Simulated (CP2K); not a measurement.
# NEXAFS of 2-carboxypyridine from linear-response TDDFT, part 3 of 3

Where do the core excitations of 2-carboxypyridine lie (C K edge), and which settings decide that?

CP2K 2026.2; core excitations of 2-carboxypyridine by linear-response TDDFT with core-valence separation.

So far. Step 2 (Relaxing the start structure): The optimisation converged. Bond lengths (Å): O1–C2 1.226, C2–O3 1.363, C2–C4 1.501, C4–C5 1.401, C4–N9 1.347, C5–C6 1.395, C6–C7 1.396, C7–C8 1.401, C8–N9 1.340, O–H 0.980, C–H 1.089 to 1.093. Step 4 (GW2X correction, C K edge): Against PBEh(45%) in aug-cc-pVDZ, the leading lines move by +6.58 eV (C2, to 289.80), +5.53 eV (C4, to 287.20), +5.76 eV (C5, to 286.80), +5.89 eV (C6, to 287.06), +5.76 eV (C7, to 286.83) and +5.77 eV (C8, to 287.51).

### 5. Another basis, C K edge (continued)

Level of this step: core excitations by linear-response TDDFT with core-valence separation, all-electron GAPW, PBEh(45%) (CP2K).

Against PBEh(45%) in aug-cc-pVDZ, the leading lines move by -0.25 eV (C2, to 282.97), -0.28 eV (C4, to 281.39), -0.28 eV (C5, to 280.76), -0.29 eV (C6, to 280.88), -0.29 eV (C7, to 280.78) and -0.29 eV (C8, to 281.45); the strength of C2's goes from 0.0659 to 0.0692.

```
                     atom  energy (eV)  states  strength, one atom
 C2 (bonded to C and 2 O)       282.97       1              0.0692
                                287.16       1              0.0047
                                287.62       1              0.0136
                                288.37       1              0.0043
 C4 (bonded to 2 C and N)       281.39       1              0.0434
                                285.55       1              0.0187
                                286.47       1              0.0065
                                287.17       1              0.0039
 C5 (bonded to 2 C and H)       280.76       1              0.0539
                                282.31       1              0.0016
                                284.96       1              0.0135
                                286.29       1              0.0049
 C6 (bonded to 2 C and H)       280.88       1              0.0561
                                284.74       1              0.0172
                                286.16       1              0.0058
                                286.84       1              0.0023
 C7 (bonded to 2 C and H)       280.78       1              0.0515
                                284.55       1              0.0177
                                285.75       1              0.0096
                                286.59       1              0.0016
C8 (bonded to C, N and H)       281.45       1              0.0589
                                285.45       1              0.0179
                                286.54       1              0.0054
                                286.77       1              0.0037
```

### 6. A changed run, C K edge

In this try the input is made faulty on purpose, to show what that does.

Input file run.inp:

```
&GLOBAL
  PROJECT mol
  RUN_TYPE ENERGY
  PRINT_LEVEL LOW
  PREFERRED_DIAG_LIBRARY SCALAPACK
&END GLOBAL
&FORCE_EVAL
  &DFT
    BASIS_SET_FILE_NAME EMSL_BASIS_SETS
    POTENTIAL_FILE_NAME POTENTIAL
    AUTO_BASIS RI_XAS MEDIUM
    CHARGE 0
    &MGRID
      CUTOFF 300
      REL_CUTOFF 50
      NGRIDS 5
    &END MGRID
    &QS
      METHOD GAPW
    &END QS
    &POISSON
      PERIODIC NONE
      PSOLVER WAVELET
    &END POISSON
    &SCF
      SCF_GUESS ATOMIC
      EPS_SCF 1.0E-07
      MAX_SCF 60
    &END SCF
    &XC
      &XC_FUNCTIONAL
        &HYB_GGA_XC_PBEH
          _BETA 0.45
        &END HYB_GGA_XC_PBEH
      &END XC_FUNCTIONAL
      &HF
        FRACTION 0.45
        &MEMORY
          MAX_MEMORY 4800
        &END MEMORY
      &END HF
    &END XC
    &XAS_TDP
      &DONOR_STATES
        DEFINE_EXCITED BY_INDEX
        ATOM_LIST 2 4 5 6 7 8
        STATE_TYPES 1s 1s 1s 1s 1s 1s
        N_SEARCH 9
        LOCALIZE
      &END DONOR_STATES
      TAMM_DANCOFF T
      N_EXCITED 30
      GRID C 150 200
      &KERNEL
        RI_REGION 3
        &XC_FUNCTIONAL
          &HYB_GGA_XC_PBEH
            _BETA 0.45
          &END HYB_GGA_XC_PBEH
        &END XC_FUNCTIONAL
        &EXACT_EXCHANGE
          FRACTION 0.45
        &END EXACT_EXCHANGE
      &END KERNEL
    &END XAS_TDP
    &LOCALIZE
    &END LOCALIZE
  &END DFT
  &SUBSYS
    &CELL
      ABC 15 15 15
      PERIODIC NONE
    &END CELL
    &TOPOLOGY
      &CENTER_COORDINATES
      &END CENTER_COORDINATES
    &END TOPOLOGY
    &COORD
      O     2.740809    0.654478    0.871037
      C     2.093809   -0.043647    0.097798
      O     2.670839   -0.912777   -0.780058
      C     0.595981   -0.044341    0.000879
      C    -0.127610    0.837106    0.814565
      C    -1.518898    0.835234    0.719746
      C    -2.126691   -0.043488   -0.178225
      C    -1.312822   -0.887240   -0.944489
      N     0.025293   -0.901264   -0.868027
      H     3.633563   -0.829747   -0.618127
      H     0.409192    1.496526    1.494475
      H    -2.117247    1.506560    1.335276
      H    -3.210071   -0.079621   -0.288292
      H    -1.756148   -1.587779   -1.656559
    &END COORD
    &KIND O
      BASIS_SET 3-21G*
      POTENTIAL ALL
    &END KIND
    &KIND C
      BASIS_SET 3-21G*
      POTENTIAL ALL
    &END KIND
    &KIND N
      BASIS_SET 3-21G*
      POTENTIAL ALL
    &END KIND
    &KIND H
      BASIS_SET 3-21G*
      POTENTIAL ALL
    &END KIND
  &END SUBSYS
&END FORCE_EVAL
```

Started as:

```sh
$ OMP_NUM_THREADS=2 cp2k.psmp -i run.inp -o run.out
```

Numbers of over 12 decimals in the logs are rounded to 6 here.

The log of the run:

```text
 [... SCF ...]
 Total energy:                                              -433.963644
 [...]
  # Start of calculations for donor state of type 1s for atom   6 of kind C
    The following localized MO(s) have been associated with the donor state(s)
    based on the overlap with the components of a minimal STO basis:
                                             Spin   MO index     overlap(sum)
                                                1          7          0.98992
[...]
Mulliken population analysis retricted to the associated MO(s) yields:
                                                  Spin  MO index     charge
                                                     1         5      0.994
    Calculations done:
    First singlet XAS excitation energy (eV):                280.512738
  !===========================================================================!
  !     End of TDDFPT driven X-rays absorption spectroscopy calculations      !
  !===========================================================================!
 ENERGY| Total FORCE_EVAL ( QS ) energy [hartree]           -433.963644
```

Wall time 61 s (2 threads of Arm Neoverse V1, shared host); peak memory 1.8 GiB; 94 s of CPU time.

The input has a fault: the basis is far too small. Against PBEh(45%) in aug-cc-pVDZ, the leading lines move by -1.12 eV (C2, to 282.10), -1.16 eV (C4, to 280.51), -1.32 eV (C5, to 279.72), -1.25 eV (C6, to 279.92), -1.33 eV (C7, to 279.74) and -1.28 eV (C8, to 280.46); the strength of C2's goes from 0.0659 to 0.0617.

| atom | energy (eV) | states | strength, one atom |
| --- | --- | --- | --- |
| C2 (bonded to C and 2 O) | 282.10 | 1 | 0.0617 |
|  | 286.32 | 1 | 0.0043 |
|  | 286.61 | 1 | 0.0114 |
|  | 288.63 | 1 | 0.0153 |
| C4 (bonded to 2 C and N) | 280.51 | 1 | 0.0406 |
|  | 284.83 | 1 | 0.0151 |
|  | 286.87 | 1 | 0.0217 |
|  | 287.87 | 1 | 0.0114 |
| C5 (bonded to 2 C and H) | 279.72 | 1 | 0.0497 |
|  | 285.30 | 1 | 0.0238 |
|  | 287.36 | 1 | 0.0092 |
|  | 287.47 | 1 | 0.0069 |
| C6 (bonded to 2 C and H) | 279.92 | 1 | 0.0511 |
|  | 285.04 | 1 | 0.0259 |
|  | 285.35 | 1 | 0.0044 |
|  | 287.85 | 1 | 0.0016 |
| C7 (bonded to 2 C and H) | 279.74 | 1 | 0.0476 |
|  | 284.90 | 1 | 0.0265 |
|  | 284.93 | 1 | 0.0084 |
|  | 287.54 | 1 | 0.0031 |
| C8 (bonded to C, N and H) | 280.46 | 1 | 0.0532 |
|  | 285.71 | 1 | 0.0043 |
|  | 285.88 | 1 | 0.0293 |
|  | 287.66 | 1 | 0.0074 |

### 7. The C K edge level by level

```csv
level,exact exchange (%),C2 (eV),C4 (eV),C5 (eV),C6 (eV),C7 (eV),C8 (eV)
PBEh(45%),45,283.22,281.67,281.04,281.17,281.07,281.74
PBEh(45%) + GW2X,45,289.80,287.20,286.80,287.06,286.83,287.51
```

Leading lines.

### 8. Outcome

```yaml
c_1s_ionisation_energy_pbeh_45_gw2x: C2 296.62, C4 293.26, C5 292.58, C6 292.94, C7 292.62 and C8 293.21 eV
c_k_edge_leading_lines_pbeh_45_gw2x: C2 289.80 eV, C4 287.20 eV, C5 286.80 eV, C6 287.06 eV, C7 286.83 eV and C8 287.51 eV
```

In words: At PBEh(45%) + GW2X the leading lines run from C5 (bonded to 2 C and H) to C2 (bonded to C and 2 O) over 3.00 eV. Not shown: PBE at the C K edge, which gave a spurious low root or one that runs against the share of exact exchange. Lines are vertical, at one geometry, with no vibrational structure. GW2X ionisation energies and lines can be off by 1 to 2 eV either way, and a good line position may hide errors that cancel. These values hold no scalar relativity, about 0.1 eV for C 1s. Rydberg lines, and the discretised continuum above threshold, depend on the basis and the box.

[Banner, clock and machine lines of the logs are left out without a mark of their own.]

[Logs are printed without paths, hosts, clocks, repeated set-up lines and the standing remarks that a program may print on its own settings, such as how far it seeks lower states.]

[Hosts, paths, dates, database ids (printed as entryN), source tags and the programs' standing remarks are cut or masked in the printed files.]
